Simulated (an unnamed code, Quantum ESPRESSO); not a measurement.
# Quantum ESPRESSO and the unnamed code on the carriers of K3SeF (invented, antiperovskite type)

Wanted: the same band-edge quantities of K3SeF (invented, antiperovskite type) from two programs at one cell.

Program: Quantum ESPRESSO 7.5 and the unnamed code. Level of theory: DFT PBE, scalar-relativistic, plane waves, GBRV ultrasoft pseudopotentials, in the first sound run; inputs show where later runs differ. Results are calculated unless marked as measured.

### 1. The starting structure

The structure is cubic, space group Pm-3m (No. 221). The conventional cell has a = 6.173 Å, b = 6.173 Å, c = 6.173 Å, α = 90.00°, β = 90.00°, γ = 90.00°. Nearest to F lie 12 K at 4.36 Å. Nearest to Se lie 6 K at 3.09 Å. Nearest to K lie 2 Se at 3.09 Å. Farther neighbours and most contacts between anions are not listed.

### 2. Ground state, Quantum ESPRESSO

The self-consistent density of the unstrained cell, on which its band runs build.

File scf.in:

```
&CONTROL
  calculation = 'scf'
  prefix      = 'x'
  outdir      = './tmp'
  pseudo_dir  = './pseudo'
  tprnfor     = .true.
  tstress     = .true.
/
&SYSTEM
  ibrav       = 0
  nat         = 5
  ntyp        = 3
  ecutwfc     = 45.0
  ecutrho     = 270.0
  occupations = 'fixed'
  nbnd        = 22
/
&ELECTRONS
  conv_thr         = 1.0d-12
  mixing_beta      = 0.7
  electron_maxstep = 100
/
ATOMIC_SPECIES
 F      18.9984  F.upf
 Se     78.9710  Se.upf
 K      39.0983  K.upf
CELL_PARAMETERS angstrom
     6.172543068    0.000000000    0.000000000
     0.000000000    6.172543068    0.000000000
     0.000000000    0.000000000    6.172543068
ATOMIC_POSITIONS crystal
 F      0.000000000   0.000000000   0.000000000
 Se     0.500000000   0.500000000   0.500000000
 K      0.500000000   0.500000000   0.000000000
 K      0.500000000   0.000000000   0.500000000
 K      0.000000000   0.500000000   0.500000000
K_POINTS automatic
 4 4 4 0 0 0
```

Launch:

```bash
> OMP_NUM_THREADS=1 mpirun -n 4 pw.x -nk 4 -in scf.in > scf.out
```

The program printed:

```text
Program PWSCF v.7.5

     This program is part of the open-source Quantum ESPRESSO suite
     for quantum simulation of materials; please cite
         "P. Giannozzi et al., J. Phys.:Condens. Matter 21 395502 (2009);
         "P. Giannozzi et al., J. Phys.:Condens. Matter 29 465901 (2017);
         "P. Giannozzi et al., J. Chem. Phys. 152 154105 (2020);
     in publications or presentations arising from this work. More details at

     Message from routine setup:
     using ibrav=0 with symmetry is DISCOURAGED, use correct ibrav instead

     G-vector sticks info
     --------------------
     sticks:   dense  smooth     PW     G-vecs:    dense   smooth      PW
     Sum        2933    1941    553               119009    64589    9843

     Using Slab Decomposition

     bravais-lattice index     =            0
     lattice parameter (alat)  =      11.6644  a.u.
     unit-cell volume          =    1587.0441 (a.u.)^3
     number of atoms/cell      =            5
     number of atomic types    =            3
     number of electrons       =        40.00
     number of Kohn-Sham states=           22
     kinetic-energy cutoff     =      45.0000  Ry
     charge density cutoff     =     270.0000  Ry
     scf convergence threshold =      1.0E-12
     mixing beta               =       0.7000
     number of iterations used =            8  plain     mixing
     Exchange-correlation=  SLA  PW   PBX  PBC
                           (   1   4   3   4   0   0   0)

     celldm(1)=  11.664416  celldm(2)=   0.000000  celldm(3)=   0.000000
     celldm(4)=   0.000000  celldm(5)=   0.000000  celldm(6)=   0.000000

     crystal axes: (cart. coord. in units of alat)
               a(1) = (   1.000000   0.000000   0.000000 )
               a(2) = (   0.000000   1.000000   0.000000 )
               a(3) = (   0.000000   0.000000   1.000000 )

     reciprocal axes: (cart. coord. in units 2 pi/alat)
               b(1) = (  1.000000  0.000000  0.000000 )
               b(2) = (  0.000000  1.000000  0.000000 )
               b(3) = (  0.000000  0.000000  1.000000 )

     PseudoPot. # 1 for F  read from file:
     ./pseudo/F.upf
     Pseudo is Ultrasoft, Zval =  7.0
     Using radial grid of  799 points,  4 beta functions with:
                l(1) =   0
                l(2) =   0
                l(3) =   1
                l(4) =   1
     Q(r) pseudized with  8 coefficients,  rinner =    0.950   0.950   0.950

     PseudoPot. # 2 for Se read from file:
     ./pseudo/Se.upf
     Pseudo is Ultrasoft + core correction, Zval =  6.0
     Using radial grid of  877 points,  6 beta functions with:
                l(1) =   0
                l(2) =   0
                l(3) =   1
                l(4) =   1
                l(5) =   2
                l(6) =   2
     Q(r) pseudized with  8 coefficients,  rinner =    1.300   1.300   1.300
                                                       1.300   1.300

     PseudoPot. # 3 for K  read from file:
     ./pseudo/K.upf
     Pseudo is Ultrasoft + core correction, Zval =  9.0
     Using radial grid of  841 points,  6 beta functions with:
                l(1) =   0
                l(2) =   0
                l(3) =   1
                l(4) =   1
                l(5) =   2
                l(6) =   2
     Q(r) pseudized with  6 coefficients,  rinner =    1.500   1.500   1.500
                                                       1.500   1.500

     atomic species   valence    mass     pseudopotential
     F                 7.00    18.99840     F ( 1.00)
     Se                6.00    78.97100     Se( 1.00)
     K                 9.00    39.09830     K ( 1.00)

     48 Sym. Ops., with inversion, found

   Cartesian axes

     site n.     atom                  positions (alat units)
         1        F      tau(   1) = (   0.0000000   0.0000000   0.0000000  )
         2        Se     tau(   2) = (   0.5000000   0.5000000   0.5000000  )
         3        K      tau(   3) = (   0.5000000   0.5000000   0.0000000  )
         4        K      tau(   4) = (   0.5000000   0.0000000   0.5000000  )
         5        K      tau(   5) = (   0.0000000   0.5000000   0.5000000  )

     number of k points=    10
                       cart. coord. in units 2pi/alat
        k(    1) = (   0.0000000   0.0000000   0.0000000), wk =   0.0312500
        k(    2) = (   0.0000000   0.0000000   0.2500000), wk =   0.1875000
        k(    3) = (   0.0000000   0.0000000  -0.5000000), wk =   0.0937500
        k(    4) = (   0.0000000   0.2500000   0.2500000), wk =   0.3750000
        k(    5) = (   0.0000000   0.2500000  -0.5000000), wk =   0.3750000
        k(    6) = (   0.0000000  -0.5000000  -0.5000000), wk =   0.0937500
        k(    7) = (   0.2500000   0.2500000   0.2500000), wk =   0.2500000
        k(    8) = (   0.2500000   0.2500000  -0.5000000), wk =   0.3750000
        k(    9) = (   0.2500000  -0.5000000  -0.5000000), wk =   0.1875000
        k(   10) = (  -0.5000000  -0.5000000  -0.5000000), wk =   0.0312500

     Dense  grid:   119009 G-vectors     FFT dimensions: (  64,  64,  64)

     Smooth grid:    64589 G-vectors     FFT dimensions: (  50,  50,  50)

     Initial potential from superposition of free atoms

     starting charge      38.4897, renormalised to      40.0000
     Starting wfcs are   32 randomized atomic wfcs

     per-process dynamical memory:    86.0 Mb

     Self-consistent Calculation

     iteration #  1     ecut=    45.00 Ry     beta= 0.70
     Davidson diagonalization with overlap
     ethr =  1.00E-02,  avg # of iterations =  2.2

     total energy              =    -263.17001209 Ry
     estimated scf accuracy    <       0.71053019 Ry

     iteration #  2     ecut=    45.00 Ry     beta= 0.70
     Davidson diagonalization with overlap
     ethr =  1.78E-03,  avg # of iterations =  4.6

     total energy              =    -263.38543882 Ry
     estimated scf accuracy    <       0.47562282 Ry

     iteration #  3     ecut=    45.00 Ry     beta= 0.70
     Davidson diagonalization with overlap
     ethr =  1.19E-03,  avg # of iterations =  2.4

     total energy              =    -263.47759445 Ry
     estimated scf accuracy    <       0.03803788 Ry

     iteration #  4     ecut=    45.00 Ry     beta= 0.70
     Davidson diagonalization with overlap
     ethr =  9.51E-05,  avg # of iterations =  6.4

     total energy              =    -263.50443830 Ry
     estimated scf accuracy    <       0.02090972 Ry

     iteration #  5     ecut=    45.00 Ry     beta= 0.70
     Davidson diagonalization with overlap
     ethr =  5.23E-05,  avg # of iterations =  2.0

     total energy              =    -263.50649598 Ry
[...]
Davidson diagonalization with overlap
     ethr =  1.11E-07,  avg # of iterations =  5.2

     total energy              =    -263.50828935 Ry
     estimated scf accuracy    <       0.00003227 Ry

     iteration # 10     ecut=    45.00 Ry     beta= 0.70
     Davidson diagonalization with overlap
     ethr =  8.07E-08,  avg # of iterations =  2.6

     total energy              =    -263.50829738 Ry
     estimated scf accuracy    <       0.00000039 Ry

     iteration # 11     ecut=    45.00 Ry     beta= 0.70
     Davidson diagonalization with overlap
     c_bands:  5 eigenvalues not converged
     c_bands:  1 eigenvalues not converged
     ethr =  9.83E-10,  avg # of iterations = 20.2

     total energy              =    -263.50830208 Ry
     estimated scf accuracy    <       0.00000148 Ry

     iteration # 12     ecut=    45.00 Ry     beta= 0.70
     Davidson diagonalization with overlap
     ethr =  9.83E-10,  avg # of iterations =  2.0

     total energy              =    -263.50830166 Ry
     estimated scf accuracy    <       0.00000092 Ry

     iteration # 13     ecut=    45.00 Ry     beta= 0.70
     Davidson diagonalization with overlap
     ethr =  9.83E-10,  avg # of iterations =  4.3

     total energy              =    -263.50830186 Ry
     estimated scf accuracy    <          2.6E-09 Ry

     iteration # 14     ecut=    45.00 Ry     beta= 0.70
     Davidson diagonalization with overlap
     c_bands:  5 eigenvalues not converged
     ethr =  6.43E-12,  avg # of iterations = 20.7

     total energy              =    -263.50830187 Ry
     estimated scf accuracy    <          2.3E-10 Ry

     iteration # 15     ecut=    45.00 Ry     beta= 0.70
     Davidson diagonalization with overlap
     ethr =  5.80E-13,  avg # of iterations = 10.8

     total energy              =    -263.50830187 Ry
     estimated scf accuracy    <          4.1E-10 Ry

     iteration # 16     ecut=    45.00 Ry     beta= 0.70
     Davidson diagonalization with overlap
     ethr =  5.80E-13,  avg # of iterations =  2.0

     total energy              =    -263.50830187 Ry
     estimated scf accuracy    <          2.1E-10 Ry

     iteration # 17     ecut=    45.00 Ry     beta= 0.70
     Davidson diagonalization with overlap
     ethr =  5.36E-13,  avg # of iterations =  2.0

     total energy              =    -263.50830187 Ry
     estimated scf accuracy    <          6.7E-11 Ry

     iteration # 18     ecut=    45.00 Ry     beta= 0.70
     Davidson diagonalization with overlap
     ethr =  1.66E-13,  avg # of iterations =  4.8

     total energy              =    -263.50830187 Ry
     estimated scf accuracy    <          3.3E-12 Ry

     iteration # 19     ecut=    45.00 Ry     beta= 0.70
     Davidson diagonalization with overlap
     ethr =  1.00E-13,  avg # of iterations =  2.7

     total energy              =    -263.50830187 Ry
     estimated scf accuracy    <          6.1E-12 Ry

     iteration # 20     ecut=    45.00 Ry     beta= 0.70
     Davidson diagonalization with overlap
     ethr =  1.00E-13,  avg # of iterations =  1.0

     total energy              =    -263.50830187 Ry
     estimated scf accuracy    <          1.9E-12 Ry

     iteration # 21     ecut=    45.00 Ry     beta= 0.70
     Davidson diagonalization with overlap
     ethr =  1.00E-13,  avg # of iterations =  1.0

     total energy              =    -263.50830187 Ry
     estimated scf accuracy    <          3.6E-12 Ry

     iteration # 22     ecut=    45.00 Ry     beta= 0.70
     Davidson diagonalization with overlap
     ethr =  1.00E-13,  avg # of iterations =  1.0

     total energy              =    -263.50830187 Ry
     estimated scf accuracy    <          1.3E-12 Ry

     iteration # 23     ecut=    45.00 Ry     beta= 0.70
     Davidson diagonalization with overlap
     ethr =  1.00E-13,  avg # of iterations =  1.0

     End of self-consistent calculation

          k = 0.0000 0.0000 0.0000 (  8217 PWs)   bands (ev):

   -29.5131 -29.5011 -29.5011 -18.4084 -13.0837 -13.0837 -13.0837 -13.0504
   -13.0504 -13.0504 -12.9047 -12.9047 -12.9047  -9.9263  -0.1125  -0.1125
    -0.1125   0.3151   0.3151   0.3151   2.2173   4.7729

          k = 0.0000 0.0000 0.2500 (  8121 PWs)   bands (ev):

   -29.5115 -29.5026 -29.5011 -18.4084 -13.0782 -13.0772 -13.0772 -13.0527
   -13.0527 -13.0509 -12.9452 -12.9084 -12.9084  -9.8414  -0.1596  -0.1053
    -0.1053  -0.0464   0.2781   0.2781   2.6332   4.5315

          k = 0.0000 0.0000-0.5000 (  8008 PWs)   bands (ev):

   -29.5091 -29.5050 -29.5011 -18.4084 -13.0677 -13.0676 -13.0676 -13.0578
   -13.0578 -13.0511 -12.9894 -12.9124 -12.9124  -9.7566  -0.3955  -0.1542
    -0.0967  -0.0967   0.2405   0.2405   3.4145   3.7074

          k = 0.0000 0.2500 0.2500 (  8118 PWs)   bands (ev):

   -29.5102 -29.5031 -29.5020 -18.4084 -13.0899 -13.0714 -13.0659 -13.0625
   -13.0541 -13.0384 -13.0042 -12.9127 -12.8837  -9.7599  -0.2208  -0.1635
    -0.1013  -0.0687   0.0259   0.2464   2.9978   4.7216

          k = 0.0000 0.2500-0.5000 (  8098 PWs)   bands (ev):

   -29.5079 -29.5050 -29.5023 -18.4084 -13.0869 -13.0777 -13.0630 -13.0595
   -13.0579 -13.0453 -13.0307 -12.9172 -12.8755  -9.6780  -0.4406  -0.2425
    -0.0967  -0.0777  -0.0086   0.2146   3.7924   3.8666

          k = 0.0000-0.5000-0.5000 (  8068 PWs)   bands (ev):

   -29.5051 -29.5050 -29.5050 -18.4084 -13.1095 -13.0976 -13.0595 -13.0595
   -13.0578 -13.0578 -13.0199 -12.9223 -12.8572  -9.5988  -0.4794  -0.4794
    -0.0966  -0.0652  -0.0652   0.1892   4.1770   4.5927

          k = 0.2500 0.2500 0.2500 (  8069 PWs)   bands (ev):

   -29.5090 -29.5031 -29.5031 -18.4084 -13.1064 -13.0777 -13.0777 -13.0557
   -13.0437 -13.0437 -13.0351 -12.8855 -12.8855  -9.6811  -0.2158  -0.1947
    -0.1947  -0.0352  -0.0228  -0.0228   3.3282   4.8536

          k = 0.2500 0.2500-0.5000 (  8068 PWs)   bands (ev):

   -29.5070 -29.5050 -29.5031 -18.4084 -13.1282 -13.0883 -13.0842 -13.0752
   -13.0415 -13.0331 -13.0292 -12.8875 -12.8718  -9.6019  -0.4543  -0.2492
    -0.1300  -0.1097  -0.0796  -0.0198   4.0373   4.1375

          k = 0.2500-0.5000-0.5000 (  8096 PWs)   bands (ev):

   -29.5050 -29.5050 -29.5050 -18.4083 -13.1719 -13.0977 -13.0863 -13.0863
   -13.0312 -13.0312 -13.0199 -12.8829 -12.8572  -9.5250  -0.4689  -0.4689
    -0.1554  -0.1095  -0.0935  -0.0935   4.3829   4.7078

          k =-0.5000-0.5000-0.5000 (  8144 PWs)   bands (ev):

   -29.5050 -29.5050 -29.5050 -18.4083 -13.2201 -13.0977 -13.0977 -13.0977
   -13.0200 -13.0200 -13.0200 -12.8572 -12.8572  -9.4503  -0.4578  -0.4578
    -0.4578  -0.1221  -0.1221  -0.1221   4.9020   4.9020

     highest occupied, lowest unoccupied level (ev):     0.3151    2.2173

!    total energy              =    -263.50830187 Ry
     estimated scf accuracy    <          6.1E-13 Ry

     The total energy is the sum of the following terms:
     one-electron contribution =    -149.67328976 Ry
     hartree contribution      =      83.88579954 Ry
     xc contribution           =     -66.34887849 Ry
     ewald contribution        =    -131.37193316 Ry

     convergence has been achieved in  23 iterations

     Forces acting on atoms (cartesian axes, Ry/au):

     atom    1 type  1   force =     0.00000000    0.00000000    0.00000000
     atom    2 type  2   force =     0.00000000    0.00000000    0.00000000
     atom    3 type  3   force =     0.00000000    0.00000000    0.00000000
     atom    4 type  3   force =     0.00000000    0.00000000    0.00000000
     atom    5 type  3   force =     0.00000000    0.00000000    0.00000000

     Total force =     0.000000     Total SCF correction =     0.000000

     Computing stress (Cartesian axis) and pressure

          total   stress  (Ry/bohr**3)                   (kbar)     P=       -1.27
  -0.00000863   0.00000000   0.00000000           -1.27        0.00        0.00
   0.00000000  -0.00000863   0.00000000            0.00       -1.27        0.00
   0.00000000   0.00000000  -0.00000863            0.00        0.00       -1.27

     Writing all to output data dir ./tmp/x.save/ :
     XML data file, charge density, pseudopotentials, collected wavefunctions

   JOB DONE.
```

Run time: 30 s. Hardware: 4 MPI ranks of AMD EPYC 9R14 (Zen 4), shared host; peak memory 0.24 GiB.

This step gave:

| Item | Value |
| --- | --- |
| free energy | -3585.2131 eV |
| energy per atom | -717.0426 eV |
| volume per atom | 47.04 Å³ |
| pressure | -0.127 GPa |
| gap on the ground-state mesh | 1.902 eV |

At this level the gap is 1.90 eV on the k-mesh of the self-consistent run, which can miss the band edges.

(Part 1 of 5 ends here.)

[Launcher and loader lines and one remark on files are left out of these logs.]

[Logs are printed without paths, hosts, clocks, repeated set-up lines and the standing remarks that a program may print on its own settings, such as how far it seeks lower states.]

[Hosts, paths, dates, database ids (printed as entryN), source tags and the programs' standing remarks are cut or masked in the printed files.]
